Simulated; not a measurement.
# Ti-Re-Ti stack of (111) layers: lattice stability ahead of a resistivity run

The plan: relax Ti-Re-Ti stack of (111) layers, check its phonons, and, if the lattice is stable, compute its Eliashberg function and ρ(T).

Calculated with an electronic-structure code; DFT PBEsol, scalar-relativistic, plane waves, PAW; PAW set soft_1.

## (1) The starting structure

The cell holds 3 atoms: 2 Ti and 1 Re. Cell: a = 2.750 Å, b = 2.750 Å, c = 15.490 Å, α = 90.0°, β = 90.0°, γ = 120.0°. Vacuum lies along c.

As a file:

```cif
data_structure
_symmetry_space_group_name_H-M 'P 1'
_symmetry_Int_Tables_number 1
_cell_length_a 2.7498
_cell_length_b 2.7498
_cell_length_c 15.4904
_cell_angle_alpha 90.000
_cell_angle_beta 90.000
_cell_angle_gamma 120.000
_cell_volume 101.44
loop_
_atom_site_label
_atom_site_type_symbol
_atom_site_fract_x
_atom_site_fract_y
_atom_site_fract_z
_atom_site_occupancy
Ti1 Ti 0.00000 0.00000 0.35506 1
Re2 Re 0.33333 0.66667 0.50000 1
Ti3 Ti 0.66667 0.33333 0.64494 1
```

## (2) Relaxation

Lattice constant and positions set the bands and the force constants, so the cell is relaxed first.

The input, input.yaml:

```yaml
crystal:
  lattice:
    - [2.74983, 0.0, 0.0]
    - [-1.37491, 2.38142, 0.0]
    - [0.0, 0.0, 15.49045]
  atoms:
    - { symbol: Ti, position: [0.0, 0.0, 0.35505756] }
    - { symbol: Re, position: [0.33333333, 0.66666667, 0.5] }
    - { symbol: Ti, position: [0.66666667, 0.33333333, 0.64494244] }
  periodic: [true, true, false]
kpoints:
  mp_grid: { grid: [12, 12, 1] }
hamiltonian:
  xc: pbesol
  pseudopotentials: { kind: paw, paw: { folder: soft_1 }, xc_functional: pbe }
scf:
  occupations: { method: gaussian, width: 0.1 }
output:
  forces: true
  stress: true
  eigenvalues: true
  write_density: true
  write_potential: true
  elf: true
  volumetric_format: npy
relax:
  adjacent_minimum: "off"
  f_tol: 0.005
  max_steps: 80
  cell: { stress_2d_tol: 0.02 }
```

Run with:

```bash
> dft run input.yaml --threads 8 --pin off --max-ram 20480MiB --backend cpu --events-out ev --progress --plain --runs-dir out
```

Numbers of over 12 decimals in the logs are rounded to 6 here.

The log of the run:

```text
Warning: crystal.periodic: the lattice vector that does not repeat stood 0.000° off the slab's normal, 15.490 Å along it as the deck builds it. The run solves the slab on a vector along the normal, 32.781 Å long, with every atom where it was (on the deck's vector they left 11.00 Å outside them, and the widest stretch free of ions among them is 2.25 Å). A fractional position that the run reports is one of the run's ce [...]
crystal.periodic: the lattice vector that does not repeat stood 0.000° off the slab's normal, 15.490 Å along it as the deck builds it. The run solves the slab on a vector along the normal, 32.781 Å long, with every atom where it was (on the deck's vector they left 11.00 Å outside them, and the widest stretch free of ions among them is 2.25 Å). A fractional position that the run reports is one of the run's cell, which [...]
Engine: dft, aarch64-unknown-linux-gnu
Pseudopotentials: kind: paw
Pseudopotential: Ti, paw, valence charge 12, recommended cutoff 420 eV (normal), soft_1/Ti.paw
Pseudopotential: Re, paw, valence charge 15, recommended cutoff 420 eV (normal), soft_1/Re.paw
Functional definition: PBEsol
  exchange = pbesol_x
  correlation = pbesol_c
Crystal: 3 atoms, lattice volume = 214.666 Å³
Basis set: ecut = 420 eV, 4195 PW (Γ), exchange–correlation on 40×40×450 points (8 copies of the dense FFT grid, shifted against one another)
Bands: 24, of which v1, the nominal top of the filled ones, is band 20 counted from 1 (19 counted from 0)
Symmetry: 12 space group operations
Space group: P-3m1 (ITA 164), of the structure as read, at distance tolerance 6.0e-5 Å
k-points: 19 of 144
Non-local potential: Ti, projectors of the file, l = 0: 3, l = 1: 2, l = 2: 3, l = 3: 1
Non-local potential: Re, projectors of the file, l = 0: 3, l = 1: 2, l = 2: 2, l = 3: 1
PAW form: soft (Blöchl's): semilocal exchange-correlation on the pseudo side does not see the compensation charge
PAW frozen core: Ti, regenerated for the run's functional, and the local potential with it (the file was generated under x = pbe(κ = 0.804, μ = 0.219515), c = pbe(β = 0.066725))
PAW frozen core: Re, regenerated for the run's functional, and the local potential with it (the file was generated under x = pbe(κ = 0.804, μ = 0.219515), c = pbe(β = 0.066725))
PAW one-centre angular grid: Ti, 590 points (default); XC on 64 Gauss nodes
PAW one-centre angular grid: Re, 590 points (default); XC on 64 Gauss nodes
Initial density: superposition of atomic densities (neutral atoms: chi_scale 0, normalization atom)
Initial wavefunctions: pseudopotential atomic-orbital guess
Functional: x = pbesol(κ = 0.804, μ = 0.123457), c = pbesol(β = 0.046)
SCF iter   1: F=—  HF=-15686.292766 eV  |F-HF|=—  |Δ(HF+E_count)|=         —  Δρ=3.26e-2  dr2=1.59e1  ethr=3.10e-3  ⟨swp⟩=11.6  Hψ=3525  notcnv=0
preconditioner: auto → LDOS  [metal: Δε(μ)=0.034 eV  Ē_g=3.919 eV  σ=0.100 eV  W_gap=0.19  n_scr=20 (ndim 8)  ℏωp=9.8 eV  f_vac=0.710  D(μ)=5.20/eV (n_scr^D=20)  β→1.0]
SCF iter   2: F=—  HF=-15685.679989 eV  |F-HF|=—  |Δ(HF+E_count)|=   6.13e-1  Δρ=3.20e-2  dr2=1.80e1  ethr=3.10e-3  ⟨swp⟩=5.2  Hψ=1482  notcnv=0
SCF iter   3: F=—  HF=-15684.046397 eV  |F-HF|=—  |Δ(HF+E_count)|=    1.63e0  Δρ=6.58e-3  dr2=3.39e-1  ethr=3.10e-3  ⟨swp⟩=5.5  Hψ=1441  notcnv=0  defer=1
SCF iter   4: F=—  HF=-15684.017138 eV  |F-HF|=—  |Δ(HF+E_count)|=   2.93e-2  Δρ=2.40e-3  dr2=1.67e-2  ethr=8.68e-4  ⟨swp⟩=3.2  Hψ=797  notcnv=0  defer=1
SCF iter   5: F=—  HF=-15684.015283 eV  |F-HF|=—  |Δ(HF+E_count)|=   1.86e-3  Δρ=1.04e-3  dr2=3.80e-3  ethr=4.28e-5  ⟨swp⟩=4.5  Hψ=1185  notcnv=0  defer=1
SCF iter   6: F=—  HF=-15684.015192 eV  |F-HF|=—  |Δ(HF+E_count)|=   9.03e-5  Δρ=3.07e-4  dr2=6.77e-4  ethr=9.75e-6  ⟨swp⟩=3.6  Hψ=881  notcnv=0  defer=1
SCF iter   7: F=—  HF=-15684.015287 eV  |F-HF|=—  |Δ(HF+E_count)|=   9.49e-5  Δρ=1.23e-4  dr2=1.44e-4  ethr=1.74e-6  ⟨swp⟩=2.8  Hψ=742  notcnv=0  defer=1
SCF iter   8: F=—  HF=-15684.015293 eV  |F-HF|=—  |Δ(HF+E_count)|=   5.71e-6  Δρ=3.51e-5  dr2=5.83e-6  ethr=3.70e-7  ⟨swp⟩=2.8  Hψ=732  notcnv=0  defer=1
SCF iter   9: F=—  HF=-15684.015273 eV  |F-HF|=—  |Δ(HF+E_count)|=   2.01e-5  Δρ=2.40e-5  dr2=1.88e-6  ethr=1.50e-8  ⟨swp⟩=4.3  Hψ=1087  notcnv=0  defer=1
SCF iter  10: F=—  HF=-15684.015273 eV  |F-HF|=—  |Δ(HF+E_count)|=   9.96e-8  Δρ=5.84e-6  dr2=1.25e-7  ethr=4.82e-9  ⟨swp⟩=3.4  Hψ=906  notcnv=0  defer=1
iter 11 did not close the SCF: its close was put off until two iterations running show no level that it waits for move by more than its bar (scf_convergence_deferred on its scf_iter line)
SCF iter  11: F=-15684.015273 eV  HF=-15684.015273 eV  |F-HF|=7.42e-8  |Δ(HF+E_count)|=   1.90e-7  Δρ=1.73e-6  dr2=8.42e-9  ethr=2.56e-10  ⟨swp⟩=21.6  Hψ=5438  notcnv=0
SCF iter  12: F=-15684.015273 eV  HF=-15684.015273 eV  |F-HF|=9.12e-9  |Δ(HF+E_count)|=   6.99e-8  Δρ=5.05e-7  dr2=7.84e-10  ethr=2.16e-11  ⟨swp⟩=10.8  Hψ=3434  notcnv=0
SCF 1 converged in 12 iterations: F = -15684.015273 eV  dr2 = 7.84e-10
  greatest PAW one-centre occupation: 0.999 electrons in one spin orbital (limit 2), on the Re atom at site 1 (counted from 0), in its partial waves of l = 0
relax step   1: F+E_penalty+E_count = -15684.01527306 eV  Δ(F+E_penalty+E_count) = +0.000e0 eV  max|allowed force component| = 1.498e-1 eV/Å  Δτ_max = 0.0000 Å  P = +1.331 N/m  Ω = 214.666 Å³  fix = [c, alpha, beta]  reactions: c +0.000 N/m  (12 SCF iters, dr2 threshold 1.00e-7 eV, accepted)
Crystal: 3 atoms, lattice volume = 216.500 Å³
Basis set: ecut = 420 eV, 4243 PW (Γ), exchange–correlation on 40×40×450 points (8 copies of the dense FFT grid, shifted against one another)
Initial density: handed on by an earlier stage of this run
Initial wavefunctions: those handed on with the density
iter 1 solved again at ethr=9.30e-4 eV; its pass at ethr=3.10e-3 eV (dr2=3.63e-1 eV) is discarded
SCF iter   1: F=—  HF=-15684.033658 eV  |F-HF|=—  |Δ(HF+E_count)|=         —  Δρ=4.60e-3  dr2=3.61e-1  ethr=9.30e-4  ⟨swp⟩=2.1  Hψ=3580  notcnv=0
preconditioner: auto → LDOS  [metal: Δε(μ)=0.025 eV  Ē_g=3.216 eV  σ=0.100 eV  W_gap=0.14  n_scr=20 (ndim 8)  ℏωp=9.8 eV  f_vac=0.720  D(μ)=8.42/eV (n_scr^D=44)  β→1.0]
SCF iter   2: F=—  HF=-15684.019992 eV  |F-HF|=—  |Δ(HF+E_count)|=   1.37e-2  Δρ=2.79e-3  dr2=3.45e-2  ethr=9.24e-4  ⟨swp⟩=2.7  Hψ=693  notcnv=0
SCF iter   3: F=—  HF=-15684.017019 eV  |F-HF|=—  |Δ(HF+E_count)|=   2.97e-3  Δρ=1.13e-3  dr2=1.21e-2  ethr=8.83e-5  ⟨swp⟩=4.4  Hψ=1097  notcnv=0
SCF iter   4: F=—  HF=-15684.016210 eV  |F-HF|=—  |Δ(HF+E_count)|=   8.09e-4  Δρ=5.17e-4  dr2=2.88e-3  ethr=3.09e-5  ⟨swp⟩=1.6  Hψ=513  notcnv=0
[...]
SCF iter   2: F=—  HF=-15684.020122 eV  |F-HF|=—  |Δ(HF+E_count)|=   1.71e-3  Δρ=9.29e-4  dr2=3.83e-3  ethr=9.25e-5  ⟨swp⟩=2.5  Hψ=649  notcnv=0
SCF iter   3: F=—  HF=-15684.019755 eV  |F-HF|=—  |Δ(HF+E_count)|=   3.67e-4  Δρ=3.06e-4  dr2=9.52e-4  ethr=9.82e-6  ⟨swp⟩=4.1  Hψ=1011  notcnv=0
SCF iter   4: F=—  HF=-15684.019689 eV  |F-HF|=—  |Δ(HF+E_count)|=   6.57e-5  Δρ=9.81e-5  dr2=9.10e-5  ethr=2.44e-6  ⟨swp⟩=2.1  Hψ=556  notcnv=0
SCF iter   5: F=—  HF=-15684.019659 eV  |F-HF|=—  |Δ(HF+E_count)|=   3.06e-5  Δρ=2.45e-5  dr2=8.63e-7  ethr=2.33e-7  ⟨swp⟩=3.2  Hψ=846  notcnv=0
SCF iter   6: F=-15684.019659 eV  HF=-15684.019659 eV  |F-HF|=1.51e-7  |Δ(HF+E_count)|=   7.33e-7  Δρ=8.93e-6  dr2=1.23e-7  ethr=7.69e-10  ⟨swp⟩=24.4  Hψ=5829  notcnv=0
SCF 3 converged in 6 iterations: F = -15684.019659 eV  dr2 = 1.23e-7
relax step   3: F+E_penalty+E_count = -15684.01965945 eV  Δ(F+E_penalty+E_count) = -3.654e-3 eV  max|allowed force component| = 1.064e-2 eV/Å  Δτ_max = 0.0136 Å  P = -0.330 N/m  Ω = 215.329 Å³  energy of the carried Pulay correction = -4.444e-5 eV  fix = [c, alpha, beta]  reactions: c -0.000 N/m  (6 SCF iters, dr2 threshold 3.00e-7 eV, accepted)
[...]
relax step   4: F+E_penalty+E_count = -15684.01994574 eV  Δ(F+E_penalty+E_count) = -2.863e-4 eV  max|allowed force component| = 1.647e-2 eV/Å  Δτ_max = 0.0026 Å  P = -0.202 N/m  Ω = 214.954 Å³  energy of the carried Pulay correction = -1.937e-5 eV  fix = [c, alpha, beta]  reactions: c -0.000 N/m  (5 SCF iters, dr2 threshold 1.30e-7 eV, accepted)
[...]
relax step   5: F+E_penalty+E_count = -15684.02135192 eV  Δ(F+E_penalty+E_count) = -1.406e-3 eV  max|allowed force component| = 1.813e-2 eV/Å  Δτ_max = 0.0273 Å  P = -0.003 N/m  Ω = 212.669 Å³  energy of the carried Pulay correction = +1.346e-4 eV  fix = [c, alpha, beta]  reactions: c -0.000 N/m  (9 SCF iters, dr2 threshold 4.85e-8 eV, accepted)
[...]
relax step   6: F+E_penalty+E_count = -15684.02229471 eV  Δ(F+E_penalty+E_count) = -9.428e-4 eV  max|allowed force component| = 3.544e-3 eV/Å  Δτ_max = 0.0395 Å  P = +0.162 N/m  Ω = 209.700 Å³  energy of the carried Pulay correction = +3.372e-4 eV  fix = [c, alpha, beta]  reactions: c +0.000 N/m  (10 SCF iters, dr2 threshold 2.05e-8 eV, accepted)
[...]
relax step   7: F+E_penalty+E_count = -15684.02226400 eV  Δ(F+E_penalty+E_count) = +3.070e-5 eV  max|allowed force component| = 3.375e-3 eV/Å  Δτ_max = 0.0122 Å  P = -0.158 N/m  Ω = 210.925 Å³  energy of the carried Pulay correction = +2.532e-4 eV  fix = [c, alpha, beta]  reactions: c -0.000 N/m  (9 SCF iters, dr2 threshold 3.12e-8 eV, accepted)
[...]
relax step   8: F+E_penalty+E_count = -15684.02236667 eV  Δ(F+E_penalty+E_count) = -1.027e-4 eV  max|allowed force component| = 6.831e-5 eV/Å  Δτ_max = 0.0045 Å  P = -0.013 N/m  Ω = 210.422 Å³  energy of the carried Pulay correction = +2.877e-4 eV  fix = [c, alpha, beta]  reactions: c -0.000 N/m  (7 SCF iters, dr2 threshold 2.96e-8 eV, accepted)
Initial wavefunctions: pseudopotential atomic-orbital guess (no wavefunctions were taken with the density)
iter 1 solved again at ethr=1.17e-7 eV; its pass at ethr=3.10e-3 eV (dr2=4.55e-5 eV) is discarded
SCF iter   1: F=—  HF=-15684.022113 eV  |F-HF|=—  |Δ(HF+E_count)|=         —  Δρ=1.49e-5  dr2=9.28e-8  ethr=1.17e-7  ⟨swp⟩=7.3  Hψ=5639  notcnv=0
preconditioner: auto → LDOS  [metal: Δε(μ)=0.021 eV  Ē_g=3.327 eV  σ=0.100 eV  W_gap=0.12  n_scr=20 (ndim 8)  ℏωp=9.9 eV  f_vac=0.716  D(μ)=9.23/eV (n_scr^D=82)  β→1.0]
SCF iter   2: F=—  HF=-15684.022083 eV  |F-HF|=—  |Δ(HF+E_count)|=   3.07e-5  Δρ=5.40e-6  dr2=1.16e-7  ethr=2.38e-10  ⟨swp⟩=5.1  Hψ=1474  notcnv=0
SCF iter   3: F=—  HF=-15684.022083 eV  |F-HF|=—  |Δ(HF+E_count)|=   1.36e-8  Δρ=1.63e-6  dr2=2.07e-8  ethr=2.38e-10  ⟨swp⟩=3.8  Hψ=982  notcnv=0
SCF iter   4: F=—  HF=-15684.022083 eV  |F-HF|=—  |Δ(HF+E_count)|=   1.36e-8  Δρ=1.31e-6  dr2=5.38e-9  ethr=5.32e-11  ⟨swp⟩=4.1  Hψ=1010  notcnv=0
SCF iter   5: F=—  HF=-15684.022083 eV  |F-HF|=—  |Δ(HF+E_count)|=   2.94e-9  Δρ=3.20e-7  dr2=4.70e-10  ethr=1.38e-11  ⟨swp⟩=3.8  Hψ=921  notcnv=0
SCF iter   6: F=—  HF=-15684.022083 eV  |F-HF|=—  |Δ(HF+E_count)|=  7.66e-10  Δρ=1.23e-7  dr2=1.15e-10  ethr=1.21e-12  ⟨swp⟩=2.5  Hψ=694  notcnv=0
SCF iter   7: F=—  HF=-15684.022083 eV  |F-HF|=—  |Δ(HF+E_count)|=  1.64e-10  Δρ=4.50e-8  dr2=8.38e-12  ethr=1.00e-12  ⟨swp⟩=2.0  Hψ=543  notcnv=0
SCF iter   8: F=-15684.022083 eV  HF=-15684.022083 eV  |F-HF|=6.18e-11  |Δ(HF+E_count)|=  1.09e-11  Δρ=1.37e-8  dr2=7.22e-13  ethr=1.00e-12  ⟨swp⟩=13.9  Hψ=3286  notcnv=0
SCF 9 converged in 8 iterations: F = -15684.022083 eV  dr2 = 7.22e-13
relax step   9: F+E_penalty+E_count = -15684.02208281 eV  Δ(F+E_penalty+E_count) = +2.839e-4 eV  max|allowed force component| = 2.576e-5 eV/Å  Δτ_max = 0.0000 Å  P = -0.011 N/m  Ω = 210.422 Å³  fix = [c, alpha, beta]  reactions: c -0.000 N/m  stress off target by 1.12e-2 N/m on what of the cell is left free  SCF on the basis re-selected at this cell (its energy is not comparable with the rows above)  (8 SCF iters)
basis re-selected at this cell: Δ(F+E_penalty+E_count) = +2.839e-4 eV, ΔP = +0.002 N/m vs the last step (what re-selecting the basis moved, of the pressure what is left beyond the Pulay correction that the steps carried, after the strain that the cell walked since its last selection, with what the two solves' SCF thresholds leave and, on support functions, any second-order correction that the steps lacked; it is no m [...]
SCF converged after 8 iterations
Free energy (F): -15684.022083 eV
Harris-Foulkes:  -15684.022083 eV  (|F-HF|=6.18e-11)
Internal energy: -15683.975918 eV  (E = F + TS)
E sigma→0 (E₀):  -15683.999000 eV
Entropy (-TS):   -0.046165 eV (-15.388 meV/atom)
Fermi energy:    -4.584435 eV
--- Per-component energies (eV) ---
  E_band       = -1240.686321
  E_kinetic    = 1088.884193
  E_local      = -131776.694205  (includes V_loc(G=0)·N_el)
  E_nonlocal   = 209.106753
  E_hartree    = 65160.401351
  E_xc         = -583.804841
  E_vxc        = -578.782750  (∫ρ·V_xc dr)
  E_paw        = -10612.349501  (= ΣΔE_a)
  E_vpaw       = -504.003051  (= ΣTr[D̂ρ^β])
  E_aug_tail   = -0.000110  (compensation charges beyond the density's cutoff)
  E_ewald      = 60829.968346
  E_core_change = 0.512096  (= ΣΔE_core)
  E_smearing   = -0.046165  (= −TS)
  E_closure    = -0.000000  (closes the sum)
  Σ components = -15684.022083   (vs F -15684.022083, Δ=0.00e0)
--- Forces (eV/Å), atoms counted from 1 ---
  atom   1  Ti    -0.00000000    -0.00000000     0.00002576
  atom   2  Re     0.00000000     0.00000000     0.00000000
  atom   3  Ti     0.00000000     0.00000000    -0.00002576
  max |Σ_I F_I| component: 5.78e-19 eV/Å
--- 2D stress c σ (N/m, compression-positive) ---
       -0.011184       0.000000      -0.000000
        0.000000      -0.011184       0.000000
       -0.000000       0.000000      -0.000000
  P = ½ c Tr σ = -0.0112 N/m
--- Band table (eV; the first three rows and the last of 19) ---
  k-point 0: bands = [... 16 lower, -5.8958, -5.8958, -5.0231, -4.7965, -4.4835, -3.9160, -3.9160, -3.5061]
  k-point 1: bands = [... 16 lower, -5.9003, -5.6359, -5.2514, -4.7016, -4.6231, -3.9170, -3.8400, -3.6647]
  k-point 2: bands = [... 16 lower, -6.0298, -5.7285, -4.8858, -4.5378, -4.4837, -4.1723, -3.9087, -3.7807]
  k-point 18: bands = [... 16 lower, -7.1237, -4.7636, -4.4517, -4.4517, -4.4101, -4.3304, -3.1128, -3.1128]
--- Relaxed structure (8 steps of the walk, 8 accepted, 1 SCFs on fresh bases) ---
  F+E_penalty+E_count = -15684.02208281 eV   max|allowed force component| = 2.576e-5 eV/Å   (the final SCF, on the basis selected at the relaxed cell)
  cell:  # Å, volume = 210.4217 Å³
    - [2.722510, -2.8580727715409383e-6, 0]
    - [-1.361253, 2.357764, 0]
    - [0, 0, 32.780894478792]
  atoms:
    - { symbol: Ti, position: [-2.303932448683445e-18, 0, 0.165170] }
    - { symbol: Re, position: [0.333333, 0.666667, 0.236273] }
    - { symbol: Ti, position: [0.666667, 0.333333, 0.307376] }
```

The job ended after 10 s (8 threads of Arm Neoverse V2, shared host; peak memory 0.73 GiB; 71 s of CPU time).

Step by step:

| step | energy less that of the first step (eV) | largest force component (eV/Å) | volume (Å³) |
| --- | --- | --- | --- |
| 1 | 0.0000 | 0.1498 | 214.67 |
| 2 | -0.0007 | 0.1002 | 216.50 |
| 3 | -0.0044 | 0.0106 | 215.33 |
| 4 | -0.0047 | 0.0165 | 214.95 |
| 5 | -0.0061 | 0.0181 | 212.67 |
| 6 | -0.0070 | 0.0035 | 209.70 |
| 7 | -0.0070 | 0.0034 | 210.93 |
| 8 | -0.0071 | 0.0001 | 210.42 |
| 9* | -0.0068 | 0.0000 | 210.42 |

Relaxation steps marked * repeat the geometry before them on a plane-wave basis chosen anew for their cell, so energy and pressure can jump there.

Forces are held to the 12 operations that the run works with; a distortion that breaks them can't arise in this run.

| cell as run | before | after | change |
| --- | --- | --- | --- |
| a (Å) | 2.750 | 2.723 | -1.0 % |
| b (Å) | 2.750 | 2.723 | -1.0 % |

The atoms that moved most (Å, along periodic axes as changes of fractional coordinates times the final cell, across vacuum about the mean position):

| atom | dx | dy | dz | length |
| --- | --- | --- | --- | --- |
| Ti3 | 0.000 | 0.000 | 0.086 | 0.086 |
| Ti1 | 0.000 | 0.000 | -0.086 | 0.086 |

Final coordinates:

```cif
data_structure
_symmetry_space_group_name_H-M 'P 1'
_symmetry_Int_Tables_number 1
_cell_length_a 2.7225
_cell_length_b 2.7225
_cell_length_c 32.7809
_cell_angle_alpha 90.000
_cell_angle_beta 90.000
_cell_angle_gamma 120.000
_cell_volume 210.42
loop_
_atom_site_label
_atom_site_type_symbol
_atom_site_fract_x
_atom_site_fract_y
_atom_site_fract_z
_atom_site_occupancy
Ti1 Ti 0.00000 0.00000 0.16517 1
Re2 Re 0.33333 0.66667 0.23627 1
Ti3 Ti 0.66667 0.33333 0.30738 1
```

This step gave:

```yaml
metallic_on_mesh: yes
gap_on_the_k_mesh: 0 eV
```

ELF in the ca plane at fractional y = 0.333, with atoms of Ti within 0.2 Å of it. It is the smooth field of the valence electrons, not physical close to the nuclei.

Ten even steps from '0' (0.00) to '9' (0.72), each cell a mean:
```
00000001245543222344334442488511221000000000
00000001357876533455555642899930011000000000
00000001357998654555556643999940010000000000
00000001246775433455445542799820011000000000
00000001235432221344344442366311221100000000
00000001133212342243464344222235542100000000
00000001123212453243565345323456642100000000
00000001233322342243454343222234432100000000
```
Columns run along c (16.0 Å, from fractional 0.00 to 0.49 of the cell), rows up along a (2.7 Å). Atoms in or near the plane, at fractional coordinates: Ti at (0.31, 0.67).

Electrostatic potential energy in the ca plane at fractional y = 0.333, with atoms of Ti within 0.2 Å of it. With pseudopotentials it is smooth inside the atoms' cores, unlike the true potential.

Values in eV, 5 rows by 16 columns, each cell a mean:
```
  0   0   0  -1  -4 -10  -4  -9  -7 -23 -34  -6  -1   0   0   0
  0   0   0   0  -3  -5  -3  -4  -5 -30 -39  -9  -1   0   0   0
  0   0   0  -1  -4 -10  -4 -10  -8 -22 -33  -6  -1   0   0   0
  0   0   0  -1  -7 -23  -8 -26 -17  -8 -11  -3   0   0   0   0
  0   0   0  -1  -7 -23  -9 -25 -17  -7 -11  -3   0   0   0   0
```
Columns run along c (16.0 Å, from fractional 0.00 to 0.49 of the cell; values clipped at the 3rd and 97th percentile), rows up along a (2.7 Å). Atoms in or near the plane, at fractional coordinates: Ti at (0.31, 0.67).

Valence density in the ca plane at fractional y = 0.333, with atoms of Ti within 0.2 Å of it. It is the smooth field of the valence electrons, not physical close to the nuclei.

Ten steps, logarithmic in the rise over the least value, from '0' (0 e/Å³) to '9' (10 e/Å³), each cell a mean:
```
00000000000112332223343323577521000000000000
00000000000112222222333324799731000000000000
00000000000112222222333324899841000000000000
00000000000112222222333323699731000000000000
00000000000112332223444322466421000000000000
00000000000113443233565332233211000000000000
00000000000113554334565432222211000000000000
00000000000113443223455322233211000000000000
```
Columns run along c (16.0 Å, from fractional 0.00 to 0.49 of the cell), rows up along a (2.7 Å). Atoms in or near the plane, at fractional coordinates: Ti at (0.31, 0.67).

The relaxation ends with a largest force component of 2.6e-5 eV/Å.

(Part 1 of 3 ends here.)

[Logs are printed without paths, hosts, clocks, repeated set-up lines and the standing remarks that a program may print on its own settings, such as how far it seeks lower states.]

[Hosts, paths, dates, database ids (printed as entryN), source tags and the programs' standing remarks are cut or masked in the printed files.]
